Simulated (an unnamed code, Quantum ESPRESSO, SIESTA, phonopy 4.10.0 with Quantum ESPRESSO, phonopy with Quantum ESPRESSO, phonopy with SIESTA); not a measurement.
# Li3HS (Pm-3m): converging finite-displacement phonons

Aim: how the phonons of Li3HS (Pm-3m) from displaced cells move with one setting.

Program: Quantum ESPRESSO 7.5. Level of theory: DFT PBE, scalar-relativistic, plane waves, JTH PAW pseudopotentials (first level). Results are calculated unless marked as measured.

## Step 1: The starting structure

Symmetry: Pm-3m, No. 221, cubic system. Conventional cell: a = 4.940 Å, b = 4.940 Å, c = 4.940 Å, α = 90.00°, β = 90.00°, γ = 90.00°. H has 12 Li at 3.49 Å nearest. S has 6 Li at 2.47 Å nearest. Nearest to Li lie 2 S at 2.47 Å. Farther neighbours and most contacts between anions are not listed.

## Step 2: A first look

A cheap run with smearing and empty bands tells whether the crystal has a gap, which sets the smearing width and the k meshes later on.

This step: DFT PBE, scalar-relativistic, plane waves, PAW; PAW set soft_1 (unnamed code).

File input.yaml:

```yaml
crystal:
  lattice:
    - [4.94, 0.0, 0.0]
    - [0.0, 4.94, 0.0]
    - [0.0, 0.0, 4.94]
  atoms:
    - { symbol: H, position: [0.0, 0.0, 0.0] }
    - { symbol: S, position: [0.5, 0.5, 0.5] }
    - { symbol: Li, position: [0.5, 0.5, 0.0] }
    - { symbol: Li, position: [0.5, 0.0, 0.5] }
    - { symbol: Li, position: [0.0, 0.5, 0.5] }
kpoints:
  mp_grid: { grid: [4, 4, 4] }
hamiltonian:
  xc: pbe
  pseudopotentials: { kind: paw, paw: { folder: soft_1 } }
scf:
  occupations: { method: gaussian, width: 0.1 }
output:
  forces: true
  stress: true
  eigenvalues: true
```

Command:

```
> dft run input.yaml --threads 4 --pin off --max-ram 9216MiB --backend cpu --events-out ev --progress --plain --runs-dir out
```

Numbers of over 12 decimals in the logs are rounded to 6 here.

Log:

```text
Engine: dft, aarch64-unknown-linux-gnu
Pseudopotentials: kind: paw
Pseudopotential: H, paw, valence charge 1, recommended cutoff 420 eV (normal), soft_1/H.paw
Pseudopotential: S, paw, valence charge 6, recommended cutoff 420 eV (normal), soft_1/S.paw
Pseudopotential: Li, paw, valence charge 3, recommended cutoff 420 eV (normal), soft_1/Li.paw
Functional definition: PBE
  parameter kappa = 0.804
  parameter beta = 0.066725
  exchange = pbe_x(kappa = kappa, mu = beta*pi^2/3)
  correlation = pbe_c(beta = beta)
Crystal: 5 atoms, lattice volume = 120.554 Å³
Basis set: ecut = 420 eV, 2373 PW (Γ), exchange–correlation on 72×72×72 points (8 copies of the dense FFT grid, shifted against one another)
Bands: 13, of which v1, the nominal top of the filled ones, is band 8 counted from 1 (7 counted from 0)
Symmetry: 48 space group operations
Space group: Pm-3m (ITA 221), of the structure as read, at distance tolerance 4.9e-5 Å
[...]
--- Forces (eV/Å), atoms counted from 1 ---
  atom   1  H      0.00000000     0.00000000    -0.00000000
  atom   2  S      0.00000000     0.00000000     0.00000000
  atom   3  Li    -0.00000000    -0.00000000     0.00000000
  atom   4  Li    -0.00000000    -0.00000000     0.00000000
  atom   5  Li     0.00000000     0.00000000    -0.00000000
  max |Σ_I F_I| component: 8.12e-30 eV/Å
--- Stress (GPa, compression-positive) ---
       -4.024308       0.000000       0.000000
        0.000000      -4.024308       0.000000
        0.000000       0.000000      -4.024308
  P = ⅓ Tr σ = -4.0243 GPa (-40.243 kbar)
--- Band table (eV; the first three rows and the last of 10) ---
  k-point 0: bands = [... 4 lower, -2.7702, -2.7702, -2.7702, -1.4031, 3.5472, 4.6499, 4.6499, 5.5065, ... 1 higher]
  k-point 1: bands = [... 4 lower, -2.9919, -2.7192, -2.7192, -0.9150, 2.8201, 4.5447, 4.8782, 4.9610, ... 1 higher]
  k-point 2: bands = [... 4 lower, -3.1458, -2.6660, -2.6660, -0.3987, 2.0518, 4.4580, 4.4580, 5.1059, ... 1 higher]
  k-point 9: bands = [... 4 lower, -2.5902, -2.5902, -2.5902, -0.3401, 1.9668, 1.9668, 1.9668, 6.8296, ... 1 higher]
[key lines of the parts left out:]
SCF converged after 8 iterations
Free energy (F): -1534.680824 eV
Fermi energy:    0.810974 eV
```

The job ended after 0.55 s (4 threads of Arm Neoverse V1, shared host; peak memory 0.34 GiB).

Numbers from this step:

```
pressure          : -4.024 GPa
gap on the k-mesh : 2.307 eV
volume per atom   : 24.11 Å³
```

A gap of 2.3 eV opens on this mesh, so the crystal is taken as an insulator; the start stands at -4.0 GPa.

## Step 3: Relaxing the cell, Quantum ESPRESSO PBE

A level has its own equilibrium cell, which is sought here; levels that aren't relaxed below take the first one's cell. Plane waves with JTH PAW potentials: the basis doesn't move with the atoms and converges with the cutoff.

This step: DFT PBE, scalar-relativistic, plane waves, JTH PAW pseudopotentials (Quantum ESPRESSO 7.5).

File relax.py:

```python
import os
import numpy as np
from ase.io import read, write
from ase.calculators.espresso import Espresso, EspressoProfile
from ase.constraints import FixSymmetry
from ase.optimize import BFGS
from ase.filters import FrechetCellFilter

def calculator(label):
    return Espresso(profile=EspressoProfile(command='mpirun -n 4 pw.x -nk 4', pseudo_dir=os.path.abspath('pseudo')), directory=label,
                    pseudopotentials={'H': 'H.upf', 'S': 'S.upf', 'Li': 'Li.upf'}, kpts=(6, 6, 6),
                    input_data=dict(ecutwfc=68.0, ecutrho=340.0, occupations='smearing', smearing='gaussian', degauss=0.002, conv_thr=1e-10,
                                    mixing_beta=0.7, electron_maxstep=200, tprnfor=True, tstress=True, disk_io='none'))

atoms = read('POSCAR')
atoms.set_constraint(FixSymmetry(atoms, symprec=1e-3))
atoms.calc = calculator('relax')
opt = BFGS(FrechetCellFilter(atoms), trajectory='relax.traj')
if not opt.run(fmax=0.002, steps=80):
    raise RuntimeError('relaxation not converged')
print('cell', atoms.cell.cellpar().round(4), 'volume per atom', round(atoms.get_volume() / len(atoms), 4))
```

File POSCAR:

```
H  S  Li
 1.0000000000000000
     4.9400000000000004    0.0000000000000000    0.0000000000000000
     0.0000000000000000    4.9400000000000004    0.0000000000000000
     0.0000000000000000    0.0000000000000000    4.9400000000000004
 H   S   Li 
   1   1   3
Direct
  0.0000000000000000  0.0000000000000000  0.0000000000000000
  0.5000000000000000  0.5000000000000000  0.5000000000000000
  0.5000000000000000  0.5000000000000000  0.0000000000000000
  0.5000000000000000  0.0000000000000000  0.5000000000000000
  0.0000000000000000  0.5000000000000000  0.5000000000000000
```

Command:

```
> python relax.py
```

Log:

```text
[clock times left out]
Step          Energy          fmax
BFGS:    0    -1534.573530        0.596760
BFGS:    1    -1534.588721        0.586910
BFGS:    2    -1534.864959        0.319908
BFGS:    3    -1534.960136        0.016736
BFGS:    4    -1534.960385        0.001900
cell [ 4.5615  4.5615  4.5615 90.     90.     90.    ] volume per atom 18.9823
```

Relaxation path:

```csv
step,energy less that of the first step (eV),volume (Å³)
1,0.0000,120.55
2,-0.0152,119.94
3,-0.2914,106.38
4,-0.3866,94.35
5,-0.3869,94.91
```

```csv
"conventional cell, symmetrised",before,after,change
a (Å),4.940,4.561,-7.7 %
b (Å),4.940,4.561,-7.7 %
c (Å),4.940,4.561,-7.7 %
volume (Å³/atom),24.11,18.98,-21.3 %
```

Final coordinates:

```cif
data_structure
_symmetry_space_group_name_H-M 'P 1'
_symmetry_Int_Tables_number 1
_cell_length_a 4.5615
_cell_length_b 4.5615
_cell_length_c 4.5615
_cell_angle_alpha 90.000
_cell_angle_beta 90.000
_cell_angle_gamma 90.000
_cell_volume 94.91
loop_
_atom_site_label
_atom_site_type_symbol
_atom_site_fract_x
_atom_site_fract_y
_atom_site_fract_z
_atom_site_occupancy
H1 H 0.00000 0.00000 0.00000 1
S2 S 0.50000 0.50000 0.50000 1
Li3 Li 0.50000 0.50000 0.00000 1
Li4 Li 0.50000 0.00000 0.50000 1
Li5 Li 0.00000 0.50000 0.50000 1
```

Numbers from this step:

```
volume per atom : 18.98 Å³
```

The cutoff is raised for this step, since the stress converges more slowly than the forces and a low one would shrink the cell.

## Step 4: Displaced cells, Quantum ESPRESSO PBE (own cell)

At the zone centre all cells move alike, so single atoms of the unit cell are moved, by 0.02 Å along the few directions that symmetry leaves unlike. A plane-wave run of another program serves as the yardstick of the series.

File forces.py:

```python
import os
import numpy as np
from ase.io import read, write
from ase.calculators.espresso import Espresso, EspressoProfile
from glob import glob

def calculator(label):
    return Espresso(profile=EspressoProfile(command='mpirun -n 4 pw.x -nk 4', pseudo_dir=os.path.abspath('pseudo')), directory=label,
                    pseudopotentials={'H': 'H.upf', 'S': 'S.upf', 'Li': 'Li.upf'}, kpts=(6, 6, 6),
                    input_data=dict(ecutwfc=50.0, ecutrho=250.0, occupations='smearing', smearing='gaussian', degauss=0.002, conv_thr=1e-10,
                                    mixing_beta=0.7, electron_maxstep=200, tprnfor=True, tstress=False, disk_io='none'))

forces = []
for name in sorted(glob('POSCAR-*')):
    atoms = read(name, format='vasp')
    atoms.calc = calculator(name.replace('POSCAR', 'disp'))
    forces.append(atoms.get_forces())
    print(name, 'energy', round(atoms.get_potential_energy(), 6), 'eV  largest force', round(float(abs(forces[-1]).max()), 5), 'eV/A', flush=True)
np.save('forces.npy', np.array(forces))
```

File POSCAR:

```
H  S  Li
 1.0000000000000000
     4.5614879999999980    0.0000000000000000    0.0000000000000000
     0.0000000000000000    4.5614879999999980    0.0000000000000000
     0.0000000000000000    0.0000000000000000    4.5614879999999980
 H   S   Li 
   1   1   3
Direct
  0.0000000000000000  0.0000000000000000  0.0000000000000000
  0.5000000000000000  0.5000000000000000  0.5000000000000000
  0.5000000000000000  0.5000000000000000  0.0000000000000000
  0.5000000000000000  0.0000000000000000  0.5000000000000000
  0.0000000000000000  0.5000000000000000  0.5000000000000000
```

File displace.py:

```python
import phonopy
from phonopy.interface.calculator import read_crystal_structure, write_supercells_with_displacements

cell, info = read_crystal_structure('POSCAR', interface_mode='vasp')
ph = phonopy.Phonopy(cell, supercell_matrix=[1, 1, 1], primitive_matrix='P')
ph.generate_displacements(distance=0.02)
write_supercells_with_displacements('vasp', ph.supercell, ph.supercells_with_displacements)
ph.save('phonopy_disp.yaml')
print(len(ph.supercells_with_displacements), 'displaced supercells of', len(ph.supercell), 'atoms')
```

Command:

```
> python displace.py
> python forces.py
```

Log:

```text
POSCAR-001 energy -1534.949738 eV  largest force 0.01843 eV/A
POSCAR-002 energy -1534.948173 eV  largest force 0.15109 eV/A
POSCAR-003 energy -1534.948949 eV  largest force 0.10822 eV/A
```

The largest force components lie between 0.018 and 0.15 eV/Å. The forces are taken at 50 Ry, well under the cutoff of the relaxation, so they carry a larger basis error.

## Step 5: From forces to phonons, Quantum ESPRESSO PBE (own cell)

Forces over shifts give the constants, symmetry fills in the rest, and the drift of the forces is removed so that the acoustic modes vanish at Γ.

File phonons.py:

```python
import numpy as np
import phonopy

ph = phonopy.load('phonopy_disp.yaml', produce_fc=False, is_nac=False)
f = np.load('forces.npy')
ph.forces = f - f.mean(axis=1, keepdims=True)
ph.produce_force_constants()
ph.symmetrize_force_constants()
ph.run_qpoints([[0, 0, 0]])
print('THz', np.round(ph.qpoints.frequencies[0], 3))
ph.set_irreps([0, 0, 0], degeneracy_tolerance=0.05)
ph.show_irreps()
```

Command:

```
> python phonons.py
```

Log:

```text
THz [-11.347 -11.347 -11.347  -3.526  -3.526  -3.526   0.      0.      0.
   9.142   9.142   9.142  17.707  17.707  17.707]

-------------------------------
  Irreducible representations
-------------------------------
q-point: [0. 0. 0.]
Point group: m-3m
Point group at q-point: m-3m

Original rotation matrices:

     1         2         3         4         5         6
 --------  --------  --------  --------  --------  --------
  1  0  0  -1  0  0   0 -1  0   0  1  0  -1  0  0   1  0  0
  0  1  0   0 -1  0   1  0  0  -1  0  0   0 -1  0   0  1  0
  0  0  1   0  0 -1   0  0  1   0  0 -1   0  0  1   0  0 -1

     7         8         9        10        11        12
 --------  --------  --------  --------  --------  --------
  0  1  0   0 -1  0   1  0  0  -1  0  0   0 -1  0   0  1  0
 -1  0  0   1  0  0   0 -1  0   0  1  0  -1  0  0   1  0  0
  0  0  1   0  0 -1   0  0 -1   0  0  1   0  0 -1   0  0  1

    13        14        15        16        17        18
 --------  --------  --------  --------  --------  --------
 -1  0  0   1  0  0   0  1  0   0 -1  0   0  0  1   0  0 -1
  0  1  0   0 -1  0   1  0  0  -1  0  0   1  0  0  -1  0  0
  0  0 -1   0  0  1   0  0 -1   0  0  1   0  1  0   0 -1  0

    19        20        21        22        23        24
 --------  --------  --------  --------  --------  --------
  0  0  1   0  0 -1   0  0  1   0  0 -1   0  0  1   0  0 -1
  0 -1  0   0  1  0  -1  0  0   1  0  0   0  1  0   0 -1  0
  1  0  0  -1  0  0   0 -1  0   0  1  0  -1  0  0   1  0  0

    25        26        27        28        29        30
 --------  --------  --------  --------  --------  --------
  0  0 -1   0  0  1   0  0 -1   0  0  1   0  0 -1   0  0  1
  1  0  0  -1  0  0   0 -1  0   0  1  0  -1  0  0   1  0  0
  0 -1  0   0  1  0  -1  0  0   1  0  0   0  1  0   0 -1  0

    31        32        33        34        35        36
 --------  --------  --------  --------  --------  --------
  0  0 -1   0  0  1   0  1  0   0 -1  0   1  0  0  -1  0  0
[...]
37        38        39        40        41        42
 --------  --------  --------  --------  --------  --------
[...]
43        44        45        46        47        48
 --------  --------  --------  --------  --------  --------
[...]
Transformation matrix:

 1.000  0.000  0.000
 0.000  1.000  0.000
 0.000  0.000  1.000

Rotation matrices after transformation matrix:

     E         i        C4        S4       C4^2       sgh
 --------  --------  --------  --------  --------  --------
[...]
C4        S4       C4^2       sgh       C2        sgd
 --------  --------  --------  --------  --------  --------
[...]
C4^2       sgh       C2        sgd       C3        S6
 --------  --------  --------  --------  --------  --------
[...]
C2        sgd       C3        S6        C4        S4
 --------  --------  --------  --------  --------  --------
[...]
C3        S6        C2        sgd       C3        S6
 --------  --------  --------  --------  --------  --------
[...]
C4        S4        C3        S6        C4        S4
 --------  --------  --------  --------  --------  --------
[...]
0  1  0   0 -1  0   0  0  1   0  0 -1   0  0  1   0  0 -1
  1  0  0  -1  0  0   1  0  0  -1  0  0   0 -1  0   0  1  0

    C3        S6        C2        sgd       C3        S6
 --------  --------  --------  --------  --------  --------
  0 -1  0   0  1  0  -1  0  0   1  0  0   0 -1  0   0  1  0
  0  0  1   0  0 -1   0  0  1   0  0 -1   0  0 -1   0  0  1
 -1  0  0   1  0  0   0  1  0   0 -1  0   1  0  0  -1  0  0

    C2        sgd       C3        S6        C4        S4
 --------  --------  --------  --------  --------  --------
 -1  0  0   1  0  0   0  1  0   0 -1  0   1  0  0  -1  0  0
  0  0 -1   0  0  1   0  0 -1   0  0  1   0  0 -1   0  0  1
  0 -1  0   0  1  0  -1  0  0   1  0  0   0  1  0   0 -1  0

Character table:

  1 ( -11.347): T1u
    ( 3,   0.0) ( 3, 180.0) ( 1,   0.0) ( 1, 180.0) ( 1, 180.0) ( 1,   0.0)
    ( 1,   0.0) ( 1, 180.0) ( 1, 180.0) ( 1,   0.0) ( 1, 180.0) ( 1,   0.0)
    ( 1, 180.0) ( 1,   0.0) ( 1, 180.0) ( 1,   0.0) ( 0,   0.0) ( 0,   0.0)
    ( 1, 180.0) ( 1,   0.0) ( 0,   0.0) ( 0,   0.0) ( 1,   0.0) ( 1, 180.0)
    ( 0,   0.0) ( 0,   0.0) ( 1, 180.0) ( 1,   0.0) ( 0,   0.0) ( 0,   0.0)
    ( 1,   0.0) ( 1, 180.0) ( 0,   0.0) ( 0,   0.0) ( 1,   0.0) ( 1, 180.0)
    ( 0,   0.0) ( 0,   0.0) ( 1, 180.0) ( 1,   0.0) ( 0,   0.0) ( 0,   0.0)
    ( 1, 180.0) ( 1,   0.0) ( 0,   0.0) ( 0,   0.0) ( 1,   0.0) ( 1, 180.0)

  4 (  -3.526): T2u
    ( 3,   0.0) ( 3, 180.0) ( 1, 180.0) ( 1,   0.0) ( 1, 180.0) ( 1,   0.0)
    ( 1, 180.0) ( 1,   0.0) ( 1, 180.0) ( 1,   0.0) ( 1,   0.0) ( 1, 180.0)
    ( 1, 180.0) ( 1,   0.0) ( 1,   0.0) ( 1, 180.0) ( 0,   0.0) ( 0,   0.0)
    ( 1,   0.0) ( 1, 180.0) ( 0,   0.0) ( 0,   0.0) ( 1, 180.0) ( 1,   0.0)
    ( 0,   0.0) ( 0,   0.0) ( 1,   0.0) ( 1, 180.0) ( 0,   0.0) ( 0,   0.0)
    ( 1, 180.0) ( 1,   0.0) ( 0,   0.0) ( 0,   0.0) ( 1, 180.0) ( 1,   0.0)
    ( 0,   0.0) ( 0,   0.0) ( 1,   0.0) ( 1, 180.0) ( 0,   0.0) ( 0,   0.0)
    ( 1,   0.0) ( 1, 180.0) ( 0,   0.0) ( 0,   0.0) ( 1, 180.0) ( 1,   0.0)

  7 (  -0.000): T1u
[...]
10 (   9.142): T1u
[...]
13 (  17.707): T1u
    ( 3,   0.0) ( 3, 180.0) ( 1,   0.0) ( 1, 180.0) ( 1, 180.0) ( 1,   0.0)
    ( 1,   0.0) ( 1, 180.0) ( 1, 180.0) ( 1,   0.0) ( 1, 180.0) ( 1,   0.0)
    ( 1, 180.0) ( 1,   0.0) ( 1, 180.0) ( 1,   0.0) ( 0,   0.0) ( 0,   0.0)
    ( 1, 180.0) ( 1,   0.0) ( 0,   0.0) ( 0,   0.0) ( 1,   0.0) ( 1, 180.0)
    ( 0,   0.0) ( 0,   0.0) ( 1, 180.0) ( 1,   0.0) ( 0,   0.0) ( 0,   0.0)
    ( 1,   0.0) ( 1, 180.0) ( 0,   0.0) ( 0,   0.0) ( 1,   0.0) ( 1, 180.0)
    ( 0,   0.0) ( 0,   0.0) ( 1, 180.0) ( 1,   0.0) ( 0,   0.0) ( 0,   0.0)
    ( 1, 180.0) ( 1,   0.0) ( 0,   0.0) ( 0,   0.0) ( 1,   0.0) ( 1, 180.0)
```

Worked out from the results:

```yaml
highest_optical_zone_centre_mode_no_lo_to_term: 590.6 cm⁻¹
lowest_optical_zone_centre_mode: -378.5 cm⁻¹
```

No LO-TO term; unit eigenvectors of the mass-weighted matrix. Modes at Γ, with each element's share of the kinetic energy (negative means imaginary):

```csv
mode,frequency (cm⁻¹),symmetry,H %,S %,Li %
1,-378.5,T1u,62,4,34
2,-378.5,T1u,62,4,34
3,-378.5,T1u,62,4,34
4,-117.6,T2u,0,0,100
5,-117.6,T2u,0,0,100
6,-117.6,T2u,0,0,100
7,0.0,T1u,2,59,39
8,0.0,T1u,2,59,39
9,0.0,T1u,2,59,39
10,305.0,T1u,36,22,42
11,305.0,T1u,36,22,42
12,305.0,T1u,36,22,42
13,590.6,T1u,0,14,86
14,590.6,T1u,0,14,86
15,590.6,T1u,0,14,86
```

Displacements in mode 2 (-378.5 cm⁻¹), the largest set to 1:
```
H1   0.00 -0.09  1.00
S2   0.00  0.00  0.05
Li3  0.00  0.02  0.03
Li4  0.00  0.00 -0.20
Li5  0.00  0.02 -0.20
```

Displacements in mode 14 (590.6 cm⁻¹), the largest set to 1:
```
H1  -0.10  0.00  0.00
S2  -0.19  0.00  0.00
Li3 -0.05  0.00  0.00
Li4 -0.05  0.00  0.00
Li5  1.00  0.00  0.00
```

The lowest optical mode at Γ is imaginary, 378i cm⁻¹.

## Step 6: Forces on displaced atoms, basis TZP

Each added shell lets the density follow the moving atom better, at a higher cost. Strictly confined atomic orbitals (TZP) keep the basis small; forces then carry an error of the basis and a ripple from the real-space grid.

This step: DFT PBE, numerical atomic orbitals (TZP), PseudoDojo norm-conserving pseudopotentials converted to PSML (SIESTA 5.4.2).

File forces.py:

```python
import os
import numpy as np
from ase.io import read, write
from ase.units import Rydberg
from ase.calculators.siesta import Siesta
from ase.calculators.siesta.parameters import Species
from glob import glob

def calculator(label):
    return Siesta(label='siesta', directory=label, command='mpirun -n 4 siesta < PREFIX.fdf > PREFIX.out', xc='PBE', basis_set='TZP',
                  energy_shift=0.005 * Rydberg, mesh_cutoff=800 * Rydberg, spin='non-polarized', pseudo_path=os.path.abspath('pseudo'), symlink_pseudos=True,
                  species=[Species(symbol=e, basis_set='TZP', pseudopotential=e + '.psml') for e in ['H', 'S', 'Li']],
                  fdf_arguments={'kgrid.MonkhorstPack': ['6 0 0 0.0', '0 6 0 0.0', '0 0 6 0.0'], 'SCF.DM.Tolerance': 1e-6, 'MaxSCFIterations': 200, 'SCF.MustConverge': True,
                                 'ElectronicTemperature': '0.01 eV', 'SCF.Mixer.Weight': 0.2, 'SCF.Mixer.History': 8, 'Diag.ParallelOverK': True, 'PAO.Polarization.NonPerturbative': True,
                                 'Grid.CellSampling': ['0.5 0.5 0.0', '0.5 0.0 0.5', '0.0 0.5 0.5']})

forces = []
for name in sorted(glob('POSCAR-*')):
    atoms = read(name, format='vasp')
    atoms.calc = calculator(name.replace('POSCAR', 'disp'))
    forces.append(atoms.get_forces())
    print(name, 'energy', round(atoms.get_potential_energy(), 6), 'eV  largest force', round(float(abs(forces[-1]).max()), 5), 'eV/A', flush=True)
np.save('forces.npy', np.array(forces))
```

POSCAR is that of step 4.

displace.py is that of step 4.

Command:

```
> python displace.py
> python forces.py
```

Log:

```text
POSCAR-001 energy -906.861413 eV  largest force 0.01878 eV/A
POSCAR-002 energy -906.859818 eV  largest force 0.15746 eV/A
POSCAR-003 energy -906.860636 eV  largest force 0.10892 eV/A
```

The largest force components lie between 0.019 and 0.16 eV/Å.

[end of part 1 of 3]

[Host names and launcher messages were left out of these logs when they were recorded.]

[Logs are printed without paths, hosts, clocks, repeated set-up lines and the standing remarks that a program may print on its own settings, such as how far it seeks lower states.]

[Hosts, paths, dates, database ids (printed as entryN), source tags and the programs' standing remarks are cut or masked in the printed files.]
